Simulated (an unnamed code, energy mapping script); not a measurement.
# Spin model of CrBr2 in a distorted CdI2 structure from collinear orders (strain along z +3 %), part 2 of 2

Wanted: the magnetic order of CrBr2 in a distorted CdI2 structure, its couplings and an estimate of its ordering temperature, by PBE+U (4.55 eV).

PBE with U = 4.55 eV on Cr d, ortho-atomic projectors; plane waves, U on orthogonalised atomic orbitals unless named otherwise, collinear spin, no spin–orbit coupling.

So far. Step 9 (Run 7 (parallel; cell D, 6 atoms)): The run ends ferromagnetic. For each magnetic atom its energy differs from the parallel run of the first cell by 0.02 meV, an error that one common reference would have brought in. Step 10 (Compensated +− start in cell D (6 atoms)): The run ends antiferromagnetic, 0.51 meV a magnetic atom above the parallel order of its cell.

## 11. Parallel start in cell E (6 atoms)

This run holds the same structure in another cell (b 3.809 → 6.799 Å, c 12.682 → 7.305 Å, α 88.4 → 116.0°, β 88.4 → 102.2°, γ 63.0 → 93.0°).

input.yaml reads:

```yaml
crystal:
  lattice:
    - [3.80759586, -0.100960435, 0.0550911671]
    - [-0.174969474, 6.796925079, 0.0550911671]
    - [-1.728060455, -3.297028694, 6.2849066845]
  atoms:
    - { symbol: Cr, position: [0.0, 0.0, 0.0], spin: 3.0 }
    - { symbol: Cr, position: [0.5, 0.5, 0.0], spin: 3.0 }
    - { symbol: Br, position: [0.13623993, 0.46057726, 0.245491848] }
    - { symbol: Br, position: [0.63623993, 0.96057726, 0.245491848] }
    - { symbol: Br, position: [0.86376007, 0.53942274, 0.754508152] }
    - { symbol: Br, position: [0.36376007, 0.03942274, 0.754508152] }
magnetization:
  spin_polarized: true
kpoints:
  mp_grid: { grid: [7, 5, 4] }
hamiltonian:
  xc: pbe
  hubbard:
    sites:
      - { species: Cr, l: d, u_eff: 4.55 }
      - { site: 0, l: d, u_eff: 4.55, starting_ns: [{ spin: up, occupation_matrix: cr1_major }, { spin: down, occupation_matrix: cr1_minor }] }
      - { site: 1, l: d, u_eff: 4.55, starting_ns: [{ spin: up, occupation_matrix: cr1_major }, { spin: down, occupation_matrix: cr1_minor }] }
    projectors: ortho-atomic
    occupation_matrices:
      cr1_major:
        matrix:
          - [0.994, -0.012, -0.007, -0.005, -0.008]
          - [-0.012, 0.642, -0.203, -0.137, -0.238]
          - [-0.007, -0.203, 0.876, -0.08, -0.137]
          - [-0.005, -0.137, -0.08, 0.942, -0.093]
          - [-0.008, -0.238, -0.137, -0.093, 0.835]
      cr1_minor:
        matrix:
          - [0.025, 0.005, 0.003, -0.001, -0.002]
          - [0.005, 0.089, 0.018, 0.013, 0.047]
          - [0.003, 0.018, 0.069, 0.031, 0.013]
          - [-0.001, 0.013, 0.031, 0.05, 0.006]
          - [-0.002, 0.047, 0.013, 0.006, 0.057]
scf:
  occupations: { method: fermi_dirac, width: 0.03 }
output:
  eigenvalues: true
```

Launch:

```sh
$ dft run input.yaml --threads 4 --pin off --max-ram 8192MiB --backend cpu --events-out ev --progress --plain --runs-dir out
```

Wall time 36 s (4 threads of Arm Neoverse V1, shared host); peak memory 1 GiB.

The run ends ferromagnetic. For each magnetic atom its energy differs from the parallel run of the first cell by 0.05 meV, an error that one common reference would have brought in.

## 12. Run 10 (compensated +−; cell E, 6 atoms)

This order reverses 2 of the 4 neighbours at 3.81 Å, 2 of the 2 neighbours at 3.98 Å and 2 of the 2 neighbours at 6.34 Å, counted for an average magnetic atom.

Changes to input.yaml since step 11:

```diff
@@ -7,3 +7,3 @@
     - { symbol: Cr, position: [0.0, 0.0, 0.0], spin: 3.0 }
-    - { symbol: Cr, position: [0.5, 0.5, 0.0], spin: 3.0 }
+    - { symbol: Cr, position: [0.5, 0.5, 0.0], spin: -3.0 }
     - { symbol: Br, position: [0.13623993, 0.46057726, 0.245491848] }
@@ -22,3 +22,3 @@
       - { site: 0, l: d, u_eff: 4.55, starting_ns: [{ spin: up, occupation_matrix: cr1_major }, { spin: down, occupation_matrix: cr1_minor }] }
-      - { site: 1, l: d, u_eff: 4.55, starting_ns: [{ spin: up, occupation_matrix: cr1_major }, { spin: down, occupation_matrix: cr1_minor }] }
+      - { site: 1, l: d, u_eff: 4.55, starting_ns: [{ spin: up, occupation_matrix: cr1_minor }, { spin: down, occupation_matrix: cr1_major }] }
     projectors: ortho-atomic
```

Run time: 36 s. Hardware: 4 threads; peak memory 1 GiB.

The run ends antiferromagnetic, 2.23 meV a magnetic atom above the parallel order of its cell.

## 13. The fit

Each energy difference is a sum of couplings weighted by the pairs that the order reverses. A few near shells are fitted to the differences by least squares. Energies are those extrapolated to zero occupation width, not the free energies F.

The orders side by side; each is measured from the parallel order in the same cell and on the same mesh:

```csv
order,atoms,energy (meV a magnetic atom),moments (μB),moments kept as typed,"opposed neighbours at 3.81, 3.98, 6.34 Å"
parallel in cell A,6,0.00,3.64,yes,"0, 0, 0"
compensated +− in cell A,6,-7.01,3.62,yes,"4, 0, 0"
parallel in cell B,6,0.00,3.64,yes,"0, 0, 0"
compensated +− in cell B,6,2.11,3.62,yes,"2, 2, 0"
parallel in cell C,6,0.00,3.64,yes,"0, 0, 0"
compensated +− in cell C,6,-7.77,3.63,yes,"4, 0, 2"
parallel in cell D,6,0.00,3.64,yes,"0, 0, 0"
compensated +− in cell D,6,0.51,3.64,yes,"0, 0, 2"
parallel in cell E,6,0.00,3.64,yes,"0, 0, 0"
compensated +− in cell E,6,2.23,3.62,yes,"2, 2, 2"
```

The Heisenberg fit (each pair counts twice, positive J is ferromagnetic):

```csv
pair,distance (Å),neighbours,J (meV)
Cr–Cr,3.81,4,-0.959
Cr–Cr,3.98,2,1.43
Cr–Cr,6.34,2,-0.0138
Cr–Cr,7.30,4,0.0765
```

These orders cannot tell some unfitted shells from fitted ones: the value at 3.81 Å holds J(3.81) + J(6.80), the value at 3.98 Å holds J(3.98) + J(6.49) and the value at 7.30 Å holds J(7.30) + J(9.37); other unfitted shells add to the values wholly or in part. No temperature is drawn.

Adding the shell at 7.49 Å gives -0.96, 1.4, -2.1e-4, 0.094 and -0.015 meV, an exact solve that tests nothing.

## 14. Against the first cell

The first set of orders, under PBE+U (4.55 eV), strain along z +0 %, took 21 min of CPU time summed over its finished orders (seed run apart), these 22 min.

```csv
quantity,this set,first set
"J at 3.81 Å, meV",-0.959,-0.873
"J at 3.98 Å, meV",1.43,1.96
"J at 6.34 Å (6.16 Å in the first set), meV",-0.0138,-0.0159
"J at 7.30 Å (7.15 Å in the first set), meV",0.0765,0.0915
```

The coupling that led in the first set goes from 1.96 to 1.43 meV.

## 15. What came out

```yaml
lowest_order_tried: compensated +− in cell C
largest_fitted_value_a_combination_of_shells_cr_cr_at_3p98_a: 1.43 meV
```

**Reading.** Of the orders tried, CrBr2 in a distorted CdI2 structure (strain along z +3 %) prefers the order “compensated +− in cell C” under PBE+U (4.55 eV), with 4 of 4 neighbours at 3.81 Å, 0 of 2 neighbours at 3.98 Å and 2 of 2 neighbours at 6.34 Å opposed. The largest fitted value is 1.4 meV, at 3.98 Å. It is a combination of shells that these orders cannot split, so neither its size nor its sign can be laid on that pair alone. The orders also reverse pairs at 6.49, 6.80 and 7.49 Å, which are not fitted, so the fitted values hold their part too. No fitted order reverses the pairs at 7.62 and 7.97 Å, so their coupling is unknown and is set to zero in the model. With 5 differences for 4 couplings the fit misses by 0.087 meV at most, a small part of the spread. In the fitted orders moments change by up to 0.33 % against the parallel run of the same cell, so their size stays put. With a near shell that the orders cannot separate, no temperature is given. The program narrowed the symmetry for the carried occupation matrices. Where that marks an ordered orbital filling, bonds of one length need not share one coupling; each fitted J is a mean over the bonds that the orders reverse. The cell was built from a prototype and relaxed before the change was imposed without further relaxation; a distortion that needs a larger cell, or another structure that the compound may prefer, is not captured.

[Logs and program files are shortened in this print: banners, set-up blocks, solver, clock and traceback lines can be left out without a mark of their own.]

[Logs are printed without paths, hosts, clocks, repeated set-up lines and the standing remarks that a program may print on its own settings, such as how far it seeks lower states.]

[Hosts, paths, dates, database ids (printed as entryN), source tags and the programs' standing remarks are cut or masked in the printed files.]

[Where a cell is said to come from a database of computed structures, the database is the Materials Project.]
